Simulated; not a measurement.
# From LDA to G0W0: Si5H4C5 (hydrogen-terminated (110) film, 5 layers), part 2 of 2

How far does one-shot GW move the LDA gap of Si5H4C5 (hydrogen-terminated (110) film, 5 layers)?

LDA, then G0W0 on it, plane waves, PAW. Known limits of the many-body steps: finite bands, screening cutoff and k mesh; no spin-orbit coupling in G0W0.

So far. Step 2 (The LDA band structure): Over mesh and path the gap is 2.016 eV, from k = Γ to k = (0.500, 0.000, 0.000). The least direct gap found is 2.153 eV, at k = Γ. The program's warnings for this run: xc potential rough in thin density.

## 3. G0W0 on the 6×4×1 mesh

G0W0 replaces the xc potential by a self-energy built once from the orbitals of the start. Levels are corrected in the window of bands that the input names, at points of the mesh.

This step: G0W0 on LDA, plane waves, PAW; PAW set soft_1.

input.yaml reads:

```yaml
crystal:
  lattice:
    - [3.082985566, 0.0, 0.0]
    - [0.0, 4.36, 0.0]
    - [0.0, 0.0, 40.3]
  atoms:
    - { symbol: Si, position: [1.0, 0.0036995783, 0.4246430221] }
    - { symbol: C, position: [1.0, 0.7498185438, 0.4621094715] }
    - { symbol: Si, position: [0.5, 0.5021716496, 0.4621514782] }
    - { symbol: C, position: [0.5, 0.2439109964, 0.4250771362] }
    - { symbol: Si, position: [0.0, 0.0017700295, 0.5] }
    - { symbol: C, position: [1.0, 0.7498185438, 0.5378905285] }
    - { symbol: Si, position: [0.5, 0.5021716496, 0.5378485218] }
    - { symbol: C, position: [0.5, 0.2505035906, 0.5] }
    - { symbol: Si, position: [1.0, 0.0036995783, 0.5753569779] }
    - { symbol: C, position: [0.5, 0.2439109964, 0.5749228638] }
    - { symbol: H, position: [1.0, 0.8081939934, 0.3937910554] }
    - { symbol: H, position: [0.5, 0.3881005136, 0.4024334518] }
    - { symbol: H, position: [1.0, 0.8081939934, 0.6062089446] }
    - { symbol: H, position: [0.5, 0.3881005136, 0.5975665482] }
  periodic: [true, true, false]
kpoints:
  mp_grid: { grid: [6, 4, 1] }
hamiltonian:
  xc: lda
  pseudopotentials: { kind: paw, paw: { folder: soft_1 }, xc_functional: pbe }
scf:
  occupations: { method: fixed }
  convergence: { dr2_threshold: 1.0e-10 }
gw:
  n_empty_bands: 798
  ecut_chi: 75.0
  qp_bands: [v4, c4]
  qp_kpoints: band_edges
  screening: { model: contour_deformation }
```

On the command line:

```
> dft run input.yaml --threads 3 --pin off --max-ram 92160MiB --backend cuda --events-out ev --progress --plain --runs-dir out --devices 1 --max-vram 13GiB
```

Numbers of over 12 decimals in the logs are rounded to 6 here.

The program printed:

```text
GPUs: using 1 of 1 available (devices: 1).
[...]
GPU FFT provider: cuFFT
GPU libraries: cuBLAS 13.8.2, cuFFT 12.4.0, cuSOLVER 12.3.4
Crystal: 14 atoms, lattice volume = 541.705 Å³
Basis set: ecut = 420 eV, 10551 PW (Γ)
Bands: 36, of which v1, the nominal top of the filled ones, is band 22 counted from 1 (21 counted from 0)
Symmetry: 4 space group operations
[...]
k-points: 12 of 24 (time reversal used)
[...]
GPU buffer pool allocated for 194400 grid points (all kernels)
[...]
SCF iter   1: F=—  HF=-4334.440620 eV  |F-HF|=—  |Δ(HF+E_count)|=         —  Δρ=7.09e-2  dr2=3.43e1  ethr=3.10e-3  ⟨swp⟩=7.8  Hψ=2519  notcnv=0  defer=140
[...]
SCF iter  13: F=-4323.207039 eV  HF=-4323.207039 eV  |F-HF|=2.82e-11  |Δ(HF+E_count)|=  1.82e-11  Δρ=4.77e-8  dr2=1.20e-11  ethr=1.00e-12  ⟨swp⟩=30.3  Hψ=4767  notcnv=0
SCF 1 converged in 13 iterations: F = -4323.207039 eV  dr2 = 1.20e-11
[...]
NSCF: frozen V_eff on 12 k-points
the band table was solved once the SCF had ended and its energy, with any forces and stress, was formed, with the checks that follow a solve (2635 applications of the Hamiltonian). They found nothing against the state; the energy, forces and stress were not computed again (output.eigenvalues in the input reference)
[...]
G₀W₀ screening: q 1/12
[... further progress lines ...]
SCF converged after 13 iterations
Free energy (F): -4323.207039 eV
[...]
Internal energy: -4323.207039 eV  (E = F + TS)
E sigma→0 (E₀):  -4323.207039 eV
Fermi energy:    -5.338703 eV
[...]
--- Band table (eV; the first three rows and the last of 12) ---
  k-point 0: bands = [... 18 lower, -5.8746, -5.7841, -5.6721, -5.3387, -3.1857, -1.6696 (-1.6696°), -1.2720 (-1.2720°), -0.8131 (-0.8132°), ... 10 higher]
  k-point 1: bands = [... 18 lower, -6.0551, -5.9614, -5.9566, -5.9346, -2.5457, -1.1786 (-1.1786°), -0.8456 (-0.8456°), -0.4643 (-0.4644°), ... 10 higher]
  k-point 2: bands = [... 18 lower, -6.5738, -6.5654, -6.3541, -6.3310, -1.0625, -0.6923, -0.4576, -0.1475, ... 10 higher]
  k-point 11: bands = [... 18 lower, -7.1648, -6.8661, -6.7611, -6.7610, -0.4014, -0.2481, -0.1157, 0.2291, ... 10 higher]
  ° read free of the cell's end (the report's vacuum.weakly_bound_levels)
[...]
--- G₀W₀: contour deformation, 6 samples at zero and on the imaginary axis and 1 off it, 24 q-points, 798 empty bands' worth ---
  eigenvalues of the whole cell's RPA ε∞ on this k-mesh (on a slab, of 1 + 4πα/V) = 1.1939, 2.0764, 2.1882; static W/v taken at q = 0 is 0.607106
  gw.qp_kpoints: band_edges: 8 of 12 stored k-points solved, in 2 passes; an edge of the gap read off the rows below is read off those points alone
    valence top: of the k-points left out ik 3 came nearest to being solved in a further pass, in band 22 (counted from 1, as in the quasiparticle table): it holds the edge there only if its correction is more favourable than any solved in that band by at least 0.504 eV; those differ by 0.436 eV
    conduction bottom: of the k-points left out ik 3 came nearest to being solved in a further pass, in band 23 (counted from 1, as in the quasiparticle table): it holds the edge there only if its correction is more favourable than any solved in that band by at least 1.238 eV; those differ by 0.251 eV
    ik  band        ε_KS         Σx   Σc(E_QP)       V_xc       Z   E_QP_lin       E_QP  E_QP is
     0    19     -5.8746   -17.8827     2.1100   -15.2584  0.7919    -6.3912    -6.3889  root
     0    20     -5.7841   -17.8588     2.1729   -15.0181  0.7927    -6.4562    -6.4520  root
     0    21     -5.6721   -18.6293     2.1450   -16.0232  0.7904    -6.1351    -6.1332  root
     0    22     -5.3387   -18.4463     2.0587   -16.0052  0.7924    -5.7224    -5.7212  root
     0    23     -3.1857    -6.7564    -3.6108   -11.2838  0.8202    -2.2625    -2.2692  root
     0    24     -1.6696    -6.2813    -3.7089   -11.0245  0.8207    -0.6255    -0.6353  root
     0    25     -1.2720    -4.0659    -2.9223    -7.8208  0.8531    -0.4333    -0.4394  root
     0    26     -0.8131    -2.8671    -2.3538    -5.8874  0.8710    -0.1428    -0.1467  root
     1    19     -6.0551   -17.9517     2.1864   -15.1752  0.7906    -6.6484    -6.6451  root
     1    20     -5.9614   -18.2485     2.2169   -15.4379  0.7906    -6.5583    -6.5550  root
     1    21     -5.9566   -18.6274     2.2158   -15.9197  0.7892    -6.4508    -6.4486  root
     1    22     -5.9346   -18.3763     2.1822   -15.7453  0.7901    -6.3851    -6.3833  root
     1    23     -2.5457    -6.6523    -3.7502   -11.3594  0.8192    -1.5810    -1.5887  root
     1    24     -1.1786    -5.9664    -3.7157   -10.7249  0.8218    -0.1252    -0.1358  root
     1    25     -0.8456    -3.9992    -2.9869    -7.8423  0.8506     0.0172     0.0106  root
     1    26     -0.4643    -3.8161    -2.7581    -7.3981  0.8547     0.3659     0.3596  root
     4    19     -7.1531   -18.1308     2.4651   -14.9312  0.7832    -7.8936    -7.8875  root
     4    20     -7.0282   -18.0891     2.4683   -14.8442  0.7850    -7.8113    -7.8047  root
     4    21     -6.1836   -17.9541     2.2275   -15.1004  0.7900    -6.8137    -6.8099  root
     4    22     -5.7954   -18.3251     2.1574   -15.6654  0.7912    -6.2999    -6.2976  root
     4    23     -1.5315    -5.7989    -3.6354   -10.4060  0.8240    -0.5511    -0.5598  root
     4    24     -0.5379    -4.7157    -3.2591    -8.9171  0.8358     0.4132     0.4043  root
     4    25     -0.2504    -6.6096    -4.1400   -11.8885  0.8104     0.9020     0.8884  root
     4    26      0.0561    -4.2184    -3.0671    -8.1743  0.8422     0.9529     0.9449  root
     5    19     -6.6341   -18.4133     2.3444   -15.5491  0.7869    -7.1565    -7.1538  root
     5    20     -6.5487   -18.1721     2.3228   -15.2079  0.7877    -7.1942    -7.1901  root
     5    21     -6.4836   -18.5541     2.3278   -15.6998  0.7872    -7.0128    -7.0102  root
     5    22     -6.3808   -18.2888     2.3006   -15.3357  0.7877    -7.0376    -7.0333  root
     5    23     -0.2094    -5.2266    -3.6927    -9.9657  0.8235     0.8492     0.8370  root
     5    24     -0.0420    -4.8369    -3.5203    -9.4060  0.8276     1.0188     1.0067  root
     5    25     -0.0190    -5.1761    -3.5996    -9.8013  0.8259     1.0179     1.0066  root
     5    26      0.5793    -6.1523    -4.0408   -11.3540  0.8117     1.7563     1.7402  root
     6    19     -7.7728   -18.2628     2.6455   -14.9553  0.7795    -8.4398    -8.4348  root
     6    20     -7.7046   -18.2025     2.6415   -14.7542  0.7784    -8.5197    -8.5114  root
     6    21     -7.4214   -17.7378     2.5364   -14.1896  0.7813    -8.4469    -8.4332  root
     6    22     -6.2177   -18.1441     2.2845   -15.1948  0.7896    -6.8868    -6.8825  root
     6    23     -2.3200    -6.9500    -3.7974   -11.7391  0.8165    -1.3198    -1.3282  root
     6    24     -2.3162    -7.1807    -3.7765   -11.9609  0.8140    -1.3038    -1.3125  root
     6    25     -0.9465    -5.9153    -3.7209   -10.6558  0.8211     0.0835     0.0731  root
     6    26     -0.6650    -6.7121    -4.0277   -11.8965  0.8067     0.5063     0.4916  root
[...]
10    23     -2.0418    -7.0790    -3.8181   -11.9149  0.8148    -1.0151    -1.0240  root
    10    24     -1.9083    -7.3245    -3.8502   -12.2170  0.8111    -0.8563    -0.8660  root
    10    25     -1.2959    -6.2634    -3.9082   -11.2776  0.8164    -0.1780    -0.1899  root
    10    26     -0.8194    -6.3996    -4.0014   -11.4944  0.8144     0.2862     0.2740  root
    11    19     -7.1648   -18.5482     2.5838   -15.3071  0.7840    -7.8266    -7.8220  root
    11    20     -6.8661   -18.3556     2.4024   -15.3969  0.7859    -7.4254    -7.4224  root
    11    21     -6.7611   -17.7772     2.3886   -14.5272  0.7869    -7.6306    -7.6225  root
    11    22     -6.7610   -18.2466     2.3657   -15.3013  0.7864    -7.3439    -7.3406  root
    11    23     -0.4014    -6.6008    -3.9864   -11.7543  0.8078     0.7808     0.7658  root
    11    24     -0.2481    -5.5453    -3.9070   -10.5846  0.8154     0.8980     0.8842  root
    11    25     -0.1157    -6.8747    -4.1871   -12.2234  0.8061     1.0608     1.0459  root
    11    26      0.2291    -5.9901    -4.0409   -11.2711  0.8075     1.4881     1.4691  root
```

Wall time 2.1 min (1 × NVIDIA H100 80GB HBM3 (shared by 6 runs) with 3 threads of AMD EPYC 7R13 (Zen 3), shared host); peak memory 4 GiB; 3.6 min of CPU time.

This step gave:

| Item | Value |
| --- | --- |
| bands summed | 820 |
| plane waves in the screening matrix | 803 |
| q-points in the mesh | 24 |
| G0W0 gap over the corrected points | 3.327 eV |
| k of the valence top | 0, 0, 0 |
| k of the conduction bottom | -0.5, 0, 0 |
| starting gap on the mesh | 2.016 eV |
| Z at the valence top | 0.7924 |
| Z at the conduction bottom | 0.8186 |
| least direct G0W0 gap over the corrected points | 3.452 eV |

Over 8 of 12 irreducible mesh points the G0W0 gap is 3.327 eV, from k = Γ to k = (-0.500, 0.000, 0.000). The LDA gap of this run on the mesh is 2.016 eV. The two states that bound the G0W0 gap lie that far apart at the start, so the correction of the gap is 3.327 − 2.016 = +1.311 eV.

Labels follow the order of the start: v1 is the top filled band, c1 the lowest empty one; levels that stay degenerate share a row, the window can cut a multiplet, doubted levels are not marked in this list, bands outside the window were not corrected, and the list may be a part of the corrected levels. The levels before and after the correction (eV, zero at the valence-band top of each column):

```tsv
	conduction bottom	valence top
Kohn-Sham	2.02	0.00
G0W0	3.33	0.00
```

```tsv
	level	occupation	energy (eV)
Kohn-Sham	Γ v3	2	-0.445
Kohn-Sham	Γ v2	2	-0.333
Kohn-Sham	Γ v1	2	0.000
Kohn-Sham	Γ c1	0	2.153
Kohn-Sham	Γ c2	0	3.669
Kohn-Sham	Γ c3	0	4.067
Kohn-Sham	(-0.5 0 0) v3	2	-2.822
Kohn-Sham	(-0.5 0 0) v2	2	-1.848
Kohn-Sham	(-0.5 0 0) v1	2	-1.634
Kohn-Sham	(-0.5 0 0) c1	0	2.016
Kohn-Sham	(-0.5 0 0) c2	0	2.567
Kohn-Sham	(-0.5 0 0) c3	0	3.720
G0W0	Γ v3	2	-0.731
G0W0	Γ v2	2	-0.412
G0W0	Γ v1	2	0.000
G0W0	Γ c1	0	3.452
G0W0	Γ c2	0	5.086
G0W0	Γ c3	0	5.282
G0W0	(-0.5 0 0) v3	2	-3.797
G0W0	(-0.5 0 0) v2	2	-2.103
G0W0	(-0.5 0 0) v1	2	-2.041
G0W0	(-0.5 0 0) c1	0	3.327
G0W0	(-0.5 0 0) c2	0	3.880
G0W0	(-0.5 0 0) c3	0	5.181
```

The parts of the quasiparticle energy for the two states that bound the G0W0 gap, in eV on the run's own scale (QP = start + Σx + Σc − Vxc, with Σc at the quasiparticle energy):

```tsv
edge	k	band	start	Σx	Σc	Vxc	Z	QP
valence top	Γ	22	−5.339	−18.446	2.059	−16.005	0.792	−5.721
conduction bottom	(-0.500, 0.000, 0.000)	23	−3.322	−6.857	−3.625	−11.411	0.819	−2.394
```

## 4. The runs together

Each gap is the least one over the points named; times are wall times on shared hosts, not benchmarks. A G0W0 time includes the run's own self-consistent start. Rows marked * are further runs, not shown as steps, whose inputs differ from the G0W0 step on the same start in the columns given; solver thresholds can differ too. Symmetry makes (0.500, 0.000, 0.000) and (-0.500, 0.000, 0.000) one point.

```tsv
level	mesh	files, cutoff	bands summed, screening	points	gap (eV)	valence top	conduction bottom	least direct gap (eV)	time
LDA	6×4×1	soft_1 PAW, 420 eV	-	mesh and path	2.016	Γ	(0.500, 0.000, 0.000)	2.153	12 s
G0W0@LDA*	6×4×1	soft_1 PAW, 420 eV	344, 41 eV	9 of 12 irreducible mesh points	3.084	Γ	(-0.500, 0.000, 0.000)	3.220	56 s
G0W0@LDA	6×4×1	soft_1 PAW, 420 eV	820, 75 eV	8 of 12 irreducible mesh points	3.327	Γ	(-0.500, 0.000, 0.000)	3.452	2.1 min
```

## 5. Results

| Item | Value |
| --- | --- |
| LDA gap over mesh and path | 2.016 eV, from k = Γ to k = (0.500, 0.000, 0.000) |
| G0W0@LDA gap over 8 of 12 irreducible mesh points | 3.327 eV, from k = Γ to k = (-0.500, 0.000, 0.000) |
| GW settings | 6×4×1 mesh, 798 empty bands, screening to 75 eV, PAW set soft_1 files |
| known limits | finite bands, screening cutoff and k mesh; no spin-orbit coupling in G0W0 |

In words: Over 8 of 12 irreducible mesh points the G0W0 gap is 3.327 eV, from k = Γ to k = (-0.500, 0.000, 0.000). The LDA gap of this run on the mesh is 2.016 eV. The two states that bound the G0W0 gap lie that far apart at the start, so the correction of the gap is 3.327 − 2.016 = +1.311 eV. The valence state moves by −5.721 − (−5.339) = −0.382 eV and the conduction state by −2.394 − (−3.322) = +0.928 eV, on the run's own scale; with 344 bands the edge states move by +0.050 and +1.118 eV, so the split between the edges depends on the bands and cutoff. Both edges that LDA shows over mesh and path lie at k points where levels were corrected. Levels at other points were not corrected, so a lower G0W0 gap elsewhere in the zone is not ruled out. From 344 bands and 41 eV to 820 bands and 75 eV the gap moves by 3.327 − 3.084 = +0.243 eV; bands and screening cutoff rise together, so their parts are not told apart. Two runs can't test a law of convergence, so the limit is not known. The G0W0 runs are scalar-relativistic. No pair of G0W0 runs that differ in the mesh alone is shown (6×4×1 is a supercell whose nearest images lie 17 Å apart), so the error from the mesh is not known here. G0W0 is shown with one set of atomic data (soft_1 PAW), so the error from the files is not known here.

[Paths, hosts, dates, memory and timing lines, banners, echoed tables and standing remarks are left out of the program output.]

[Logs are printed without paths, hosts, clocks, repeated set-up lines and the standing remarks that a program may print on its own settings, such as how far it seeks lower states.]

[Runs of the session that timed out or met a known fault of the program may be left out.]

[Cells called generated may have been cut or substituted from an entry of the Crystallography Open Database or the Materials Project.]

[Hosts, paths, dates, database ids (printed as entryN), source tags and the programs' standing remarks are cut or masked in the printed files.]
